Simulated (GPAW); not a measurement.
**STM contrast on O/Rh(111)**

Aim: Tersoff-Hamann images of O/Rh(111) at several biases.

Calculated with GPAW 26.7.0; GPAW, PAW setups; slab in vacuum, relaxation, in the first sound run; inputs show where later runs differ.

### 1. The starting structure

The cell holds 5 atoms: 4 Rh and 1 O. Cell: a = 2.687 Å, b = 2.687 Å, c = 24.059 Å, α = 90.0°, β = 90.0°, γ = 60.0°. Vacuum lies along c.

### 2. Relaxation

Forces are removed first; all later runs use this geometry. The lowest 2 atoms are held at bulk positions and keep their forces.

The input, run.py:

```python
import json
import numpy as np
from ase import Atoms
from ase.constraints import FixAtoms
from ase.optimize import BFGS
from gpaw import GPAW, PW

slab = Atoms(
    ['Rh', 'Rh', 'Rh', 'Rh', 'O'],
    positions=[
        [0.00000, 0.00000, 8.00000],
        [1.34350, 0.77567, 10.19393],
        [2.68701, 1.55134, 12.38786],
        [0.00000, 0.00000, 14.58179],
        [1.34350, 0.77567, 16.05936]],
    cell=[[2.68701, 0.0, 0.0], [1.3435, 2.32702, 0.0], [0.0, 0.0, 24.05936]],
    pbc=[True, True, False])

slab.calc = GPAW(mode=PW(500), xc='PBE', kpts={'size': (13, 13, 1), 'gamma': True},
                 occupations={'name': 'fermi-dirac', 'width': 0.1}, nbands='160%',
                 convergence={'density': 1e-05}, maxiter=200,
                 poissonsolver={'dipolelayer': 'xy'},
                 symmetry={'tolerance': 1e-3, 'extra_ids': [1, 1, 0, 0, 0]}, txt='slab.txt')
result = {}
slab.set_constraint(FixAtoms([0, 1]))
path = []
opt = BFGS(slab, maxstep=0.2)
opt.attach(lambda: path.append((slab.get_potential_energy(), slab.positions.tolist(), slab.get_forces().tolist())))
result['relaxed'] = bool(opt.run(fmax=0.03, steps=40))
result['path'] = path
energy = slab.get_potential_energy()
fermi = slab.calc.get_fermi_level()
v = slab.calc.get_electrostatic_potential().mean((0, 1)) - fermi
n = slab.calc.get_pseudo_density().mean((0, 1))
L = slab.cell[2, 2]
z = np.arange(len(v)) * L / len(v)
low, high = slab.positions[:, 2].min(), slab.positions[:, 2].max()
below, above = np.interp([low - 5.8, high + 5.8], z, v)
slopes = [np.interp(x, z, np.gradient(v, z)) for x in (low - 5.8, high + 5.8)]
eps = np.array([[slab.calc.get_eigenvalues(k, s) for k in range(len(slab.calc.get_ibz_k_points()))]
                for s in range(slab.calc.get_number_of_spins())]) - fermi
top, bottom = eps[eps < 0].max(), eps[eps > 0].min()
dipole = slab.get_dipole_moment()[2]
print(f'energy {energy:.4f} eV, Fermi level {fermi:.4f} eV, dipole {dipole:.5f} e A')
print(f'potential 5.8 A off the faces, from the Fermi level: lower {below:.4f} eV, upper {above:.4f} eV')
print(f'slope of the potential there: lower {slopes[0]:.5f}, upper {slopes[1]:.5f} eV/A')
print(f'nearest levels on the mesh: {top:.4f} and {bottom:.4f} eV')
print('magnetic moment', round(slab.get_magnetic_moment(), 3))
result.update(energy=energy, fermi=fermi, dipole=dipole, below=below, above=above, slopes=slopes, edges=[top, bottom],
              z=z.tolist(), v=v.tolist(), n=n.tolist(), positions=slab.positions.tolist(),
              forces=slab.get_forces(apply_constraint=False).tolist(), moments=slab.get_magnetic_moments().tolist())
json.dump(result, open('result.json', 'w'))
```

Started as:

```bash
> OMP_NUM_THREADS=1 OPENBLAS_NUM_THREADS=1 python run.py
```

The log of the run:

```text
Step          Energy          fmax
BFGS:    0      -33.091020        3.165772
BFGS:    1      -33.320802        2.375946
BFGS:    2      -33.455835        2.039113
BFGS:    3      -33.550084        0.506082
BFGS:    4      -33.556984        0.113526
BFGS:    5      -33.557252        0.055028
BFGS:    6      -33.557387        0.070755
BFGS:    7      -33.558081        0.113261
BFGS:    8      -33.558380        0.083808
BFGS:    9      -33.558560        0.044353
BFGS:   10      -33.558606        0.036022
BFGS:   11      -33.558665        0.026661
energy -33.4534 eV, Fermi level 1.2105 eV, dipole -0.04541 e A
potential 5.8 A off the faces, from the Fermi level: lower 5.1573 eV, upper 6.4904 eV
slope of the potential there: lower 0.00098, upper 0.00048 eV/A
nearest levels on the mesh: -0.0046 and 0.0042 eV
magnetic moment 0.0
```

Run time: 16 min. Hardware: 1 thread of Intel Xeon Platinum 8488C (Sapphire Rapids), shared host; peak memory 0.26 GiB.

This run has no spin polarisation, although Rh can carry a moment.

Step by step:

```
step  energy less that of the first step (eV)  largest force (eV/Å)
   1                                   0.0000                3.1658
   2                                  -0.2334                2.3759
   3                                  -0.3744                2.0391
   4                                  -0.4670                0.5061
   5                                  -0.4741                0.1135
   6                                  -0.4744                0.0550
   7                                  -0.4745                0.0708
   8                                  -0.4748                0.1133
   9                                  -0.4748                0.0838
  10                                  -0.4749                0.0444
  11                                  -0.4749                0.0360
  12                                  -0.4750                0.0267
```

The atoms that moved most (Å):

```
atom     dx     dy      dz  length
 Rh4  0.000  0.000   0.163   0.163
  O5  0.000  0.000  -0.107   0.107
 Rh3  0.000  0.000   0.022   0.022
```

Final coordinates:

```cif
data_structure
_symmetry_space_group_name_H-M 'P 1'
_symmetry_Int_Tables_number 1
_cell_length_a 2.6870
_cell_length_b 2.6870
_cell_length_c 24.0594
_cell_angle_alpha 90.000
_cell_angle_beta 90.000
_cell_angle_gamma 60.000
_cell_volume 150.44
loop_
_atom_site_label
_atom_site_type_symbol
_atom_site_fract_x
_atom_site_fract_y
_atom_site_fract_z
_atom_site_occupancy
Rh1 Rh 0.00000 0.00000 0.33251 1
Rh2 Rh 0.33333 0.33333 0.42370 1
Rh3 Rh 0.66667 0.66667 0.51579 1
Rh4 Rh 0.00000 0.00000 0.61283 1
O5 O 0.33333 0.33333 0.66302 1
```

Numbers from this step:

```yaml
dipole_along_the_normal: -0.04541 e·Å
levels_nearest_the_fermi_level_on_the_mesh: -0.004608, 0.004168 eV from the Fermi level
upper_work_function: 6.490 eV
lower_work_function: 5.157 eV
```

The electrostatic potential energy of an electron (without an applied field's), less the Fermi level, planar mean oscillates, so the rows of the table below give means over windows of 2.21 Å about each position, cut where the curve ends. Its maxima inside the range that stand out by 2 % of the span (Å: eV): 9.0: -0.640, 11.3: -0.653, 13.6: 0.250, 15.5: -8.94. Its minima: 8.0: -25.8, 10.2: -26.2, 12.4: -26.0, 14.7: -27.2, 15.9: -13.9.

The electrostatic potential energy of an electron (without an applied field's), less the Fermi level, planar mean by z; means over each step:

```
z (Å)  electrostatic potential energy of an electron (without an applied field's), less the Fermi level, planar mean (eV)
 1.10                                                                                                                5.21
 3.31                                                                                                                5.16
 5.53                                                                                                                4.88
 7.73                                                                                                               -10.7
 9.95                                                                                                               -11.7
12.16                                                                                                               -11.6
14.37                                                                                                               -12.3
16.57                                                                                                              -0.781
18.79                                                                                                                6.48
21.00                                                                                                                6.49
23.21                                                                                                                6.45
```

The pseudo valence density, planar mean oscillates, so the rows of the table below give means over windows of 1 Å about each position, cut where the curve ends. Its maxima inside the range that stand out by 2 % of the span (Å: e/Å³): 8.1: 2.49, 10.2: 2.60, 12.3: 2.48, 14.8: 2.54, 16.0: 1.15. Its minima: 9.0: 0.328, 11.4: 0.313, 13.7: 0.282, 15.4: 0.830.

The pseudo valence density, planar mean by z; means over each step:

```
z (Å)  pseudo valence density, planar mean (e/Å³)
    4                                      8.5e-5
    5                                     0.00118
    6                                      0.0166
    7                                       0.277
    8                                        1.81
    9                                       0.463
   10                                        1.68
   11                                       0.617
   12                                        1.36
   13                                       0.959
   14                                       0.677
   15                                        1.71
   16                                       0.892
   17                                      0.0961
   18                                     0.00184
   19                                      5.3e-5
```

The relaxation lowered the energy of the cell by 0.475 eV (energies extrapolated to zero smearing; the optimiser's log prints free energies). The largest force left on a free atom is 0.027 eV/Å.

### 3. The slab's potential

With the geometry fixed, the planar mean of the potential gives the vacuum level on each side.

This step: GPAW, PAW setups; slab in vacuum (GPAW 26.7.0).

run.py: that of step 2 with these lines changed.

```diff
@@ -3,4 +3,3 @@
 from ase import Atoms
-from ase.constraints import FixAtoms
-from ase.optimize import BFGS
+from ase.dft.stm import STM
 from gpaw import GPAW, PW
@@ -12,5 +11,5 @@
         [1.34350, 0.77567, 10.19393],
-        [2.68701, 1.55134, 12.38786],
-        [0.00000, 0.00000, 14.58179],
-        [1.34350, 0.77567, 16.05936]],
+        [2.68701, 1.55134, 12.40955],
+        [0.00000, -0.00000, 14.74433],
+        [1.34350, 0.77567, 15.95192]],
     cell=[[2.68701, 0.0, 0.0], [1.3435, 2.32702, 0.0], [0.0, 0.0, 24.05936]],
@@ -22,10 +21,4 @@
                  poissonsolver={'dipolelayer': 'xy'},
-                 symmetry={'tolerance': 1e-3, 'extra_ids': [1, 1, 0, 0, 0]}, txt='slab.txt')
+                 symmetry={'tolerance': 1e-3}, txt='slab.txt')
 result = {}
-slab.set_constraint(FixAtoms([0, 1]))
-path = []
-opt = BFGS(slab, maxstep=0.2)
-opt.attach(lambda: path.append((slab.get_potential_energy(), slab.positions.tolist(), slab.get_forces().tolist())))
-result['relaxed'] = bool(opt.run(fmax=0.03, steps=40))
-result['path'] = path
 energy = slab.get_potential_energy()
@@ -51,2 +44,16 @@
               forces=slab.get_forces(apply_constraint=False).tolist(), moments=slab.get_magnetic_moments().tolist())
+
+# Images need the states of the whole zone, up to time reversal
+slab.calc = slab.calc.fixed_density(symmetry={'point_group': False}, txt='states.txt', nbands='220%',
+                                    convergence={'bands': 'CBM+0.8'})
+stm = STM(slab)
+result['stm'] = []
+for bias in [-0.5, 0.5]:
+    height = high + 4.0
+    current = stm.get_averaged_current(bias, height)
+    x, y, h = stm.scan(bias, current)
+    i, f = divmod(height / L * stm.ldos.shape[2], 1)
+    I = abs((1 - f) * stm.ldos[:, :, int(i)] + f * stm.ldos[:, :, int(i) + 1])
+    print(f'bias {bias} V: mean current at 4.0 A {current:.4e}, corrugation {np.ptp(h):.4f} A')
+    result['stm'].append(dict(bias=bias, current=current, h=(h - high).tolist(), I=I.tolist()))
 json.dump(result, open('result.json', 'w'))
```

The log of the run:

```text
energy -33.4534 eV, Fermi level 1.2104 eV, dipole -0.04567 e A
potential 5.8 A off the faces, from the Fermi level: lower 5.1575 eV, upper 6.4902 eV
slope of the potential there: lower 0.00104, upper 0.00041 eV/A
nearest levels on the mesh: -0.0046 and 0.0042 eV
magnetic moment 0.0
bias -0.5 V: mean current at 4.0 A 7.2748e-08, corrugation 0.2861 A
bias 0.5 V: mean current at 4.0 A 1.9480e-07, corrugation 0.2553 A
```

Wall time 5.5 min (1 thread); peak memory 0.76 GiB.

Numbers from this step:

```
dipole along the normal                    : -0.04567 e·Å
levels nearest the Fermi level on the mesh : -0.004600, 0.004167 eV from the Fermi level
corrugation -0.5                           : 0.2861 Å
corrugation 0.5                            : 0.2553 Å
```

The electrostatic potential energy of an electron (without an applied field's), less the Fermi level, planar mean oscillates, so the rows of the table below give means over windows of 2.21 Å about each position, cut where the curve ends. Its maxima inside the range that stand out by 2 % of the span (Å: eV): 9.0: -0.640, 11.3: -0.653, 13.6: 0.250, 15.5: -8.94. Its minima: 8.0: -25.8, 10.2: -26.2, 12.4: -26.0, 14.7: -27.2, 15.9: -13.9.

The electrostatic potential energy of an electron (without an applied field's), less the Fermi level, planar mean by z; means over each step:

```
z (Å)  electrostatic potential energy of an electron (without an applied field's), less the Fermi level, planar mean (eV)
 1.10                                                                                                                5.21
 3.31                                                                                                                5.16
 5.53                                                                                                                4.88
 7.73                                                                                                               -10.7
 9.95                                                                                                               -11.7
12.16                                                                                                               -11.6
14.37                                                                                                               -12.3
16.57                                                                                                              -0.780
18.79                                                                                                                6.48
21.00                                                                                                                6.49
23.21                                                                                                                6.45
```

Pseudo valence density, planar mean against z:

```
z (Å)  pseudo valence density, planar mean (e/Å³)
  4.5                                      2.4e-4
  5.0                                      8.5e-4
  5.5                                     0.00327
  6.0                                      0.0122
  6.5                                      0.0469
  7.0                                       0.199
  7.5                                       0.863
  8.0                                        2.47
  8.5                                       0.898
  9.0                                       0.343
  9.5                                       0.534
 10.0                                        2.12
 10.5                                        1.62
 11.0                                       0.416
 11.5                                       0.361
 12.0                                        1.21
 12.5                                        2.46
 13.0                                       0.692
 13.5                                       0.283
 14.0                                       0.452
 14.5                                        1.86
 15.0                                        1.87
 15.5                                       0.875
 16.0                                        1.12
 16.5                                       0.366
 17.0                                      0.0504
 17.5                                     0.00679
 18.0                                     0.00111
 18.5                                      1.9e-4
```

Tip height over the top atom over a1 and a2. Sample bias -0.5 V, constant current at the mean current 4.0 Å over the top atom.

Ten even steps from '_' (3.86 Å) to '@' (4.15 Å):
```
++++==--##----++++----##--==
++**++--%%@@%%======%%@@%%--
++****++##@@@@##++++##@@@@##
__======__--%%##########%%--
____....____--==++####++==--
--__..--..__--++==++##++==++
++____====____++++==####==++
--____--**--____----%%@@%%--
______--%%%%--______--@@@@--
____..==**%%**==..____##%%##
++==..--==----==--..==++----
++**==....______....==**++==
++****==____________==****++
##++++++____--++--____++++++
```
Columns: a1 from 0 to 0.929; rows upwards: a2 from 0 to 0.929.

Local density of states summed over the bias window over a1 and a2. Sample bias -0.5 V, constant height 4.0 Å over the top atom.

Ten even steps from '_' (5.55 × 1e-8 arbitrary) to '@' (9.38 × 1e-8 arbitrary):
```
****==--++==--++++--==++--==
**%%**--**@@**======**@@**--
++####++++@@@@********@@@@++
::--==--::==****%%@@%%****==
..__....__..--==**@@@@**==--
--....::....--++==**%%**==++
++..__====__..++++==****==++
--..__--##--__..----**@@**--
....__--%%%%--__....==@@@@==
::__..==##%%**==..__::++**++
++--..::==----==::..--++----
**##==....______....==##**==
**%%##--__........__--##%%**
%%****++::..--++--..::++****
```
Columns: a1 from 0 to 0.929; rows upwards: a2 from 0 to 0.929.

Tip height over the top atom over a1 and a2. Sample bias 0.5 V, constant current at the mean current 4.0 Å over the top atom.

Values in Å, 14 rows by 14 columns:
```
4.00 4.00 4.02 4.04 4.10 4.08 4.00 4.00 4.00 4.00 4.08 4.10 4.04 4.02
4.02 4.03 4.02 4.04 4.12 4.13 4.06 4.03 4.03 4.03 4.06 4.13 4.12 4.04
4.01 4.02 4.02 4.01 4.10 4.13 4.06 4.01 4.03 4.03 4.01 4.06 4.13 4.10
3.90 3.97 3.99 3.97 3.90 4.08 4.06 4.01 4.01 3.99 4.01 4.01 4.06 4.08
3.87 3.88 3.95 3.95 3.88 3.87 4.00 4.03 4.03 3.99 3.99 4.03 4.03 4.00
3.92 3.89 3.92 3.94 3.92 3.89 3.92 4.00 4.03 4.03 4.01 4.03 4.03 4.00
3.94 3.92 3.95 3.97 3.97 3.95 3.92 3.94 4.00 4.03 4.01 4.01 4.03 4.00
3.92 3.92 3.99 4.01 4.01 4.01 3.99 3.92 3.92 4.00 4.06 4.06 4.06 4.00
3.87 3.89 3.95 4.01 4.03 4.03 4.01 3.95 3.89 3.87 4.08 4.13 4.13 4.08
3.90 3.88 3.92 3.97 4.01 4.03 4.01 3.97 3.92 3.88 3.90 4.10 4.12 4.10
4.01 3.97 3.95 3.94 3.97 4.01 4.01 3.97 3.94 3.95 3.97 4.01 4.04 4.04
4.02 4.02 3.99 3.95 3.92 3.95 3.99 3.95 3.92 3.95 3.99 4.02 4.02 4.02
4.00 4.03 4.02 3.97 3.88 3.89 3.92 3.92 3.89 3.88 3.97 4.02 4.03 4.00
3.92 4.00 4.02 4.01 3.90 3.87 3.92 3.94 3.92 3.87 3.90 4.01 4.02 4.00
```
Columns: a1 from 0 to 0.929; rows upwards: a2 from 0 to 0.929.

Local density of states summed over the bias window over a1 and a2. Sample bias 0.5 V, constant height 4.0 Å over the top atom.

Ten even steps from '0' (1.61 × 1e-7 arbitrary) to '9' (2.30 × 1e-7 arbitrary):
```
44677545545776
78779978987997
57757976886797
22422576545675
00220048844884
00121005985895
11233211586685
01456541047774
00258852005995
20136863102797
52223553222577
77421242124776
48720011002784
24752001002574
```
Columns: a1 from 0 to 0.929; rows upwards: a2 from 0 to 0.929.

The potential is flat to 0.001 eV/Å where it is read, so the vacuum is wide enough.

### 4. What came out

```
work function, upper and lower face : 6.490 and 5.157 eV
dipole along the normal             : -0.0457 e Å
corrugation at -0.5 V               : 0.286 Å as printed, 0.16 Å or less without short-wave noise
corrugation at 0.5 V                : 0.255 Å as printed, 0.11 Å or less without short-wave noise
```

What this shows: At -0.5 V and 0.5 V GPAW's map carries short-wave noise, which can't be real at this height: without waves under 1.5 Å it spans 0.16 Å against 0.29 Å printed and 0.11 Å against 0.26 Å printed. The reading below uses the filtered value, which may still be too high. The corrugation at constant current is largest at -0.5 V, where the tip height varies by 0.16 Å over the cell. Negative sample bias images filled states, positive bias empty ones. The two faces differ by 1.3 eV, the step that the slab's dipole makes (e p/(ε0 A) gives 1.3 eV), so the dipole layer is needed. The images are of Tersoff-Hamann type: an s-wave tip, no tip-sample forces, heights closer than in a microscope. The cell of 6.25 Å² holds one O, started on one chosen site; other sites and coverages weren't tried. The in-plane lattice was kept as typed, which isn't the functional's own and leaves some strain; spin-orbit coupling and temperature are left out.

[Logs are printed without paths, hosts, clocks, repeated set-up lines and the standing remarks that a program may print on its own settings, such as how far it seeks lower states.]

[Hosts, paths, dates, database ids (printed as entryN), source tags and the programs' standing remarks are cut or masked in the printed files.]
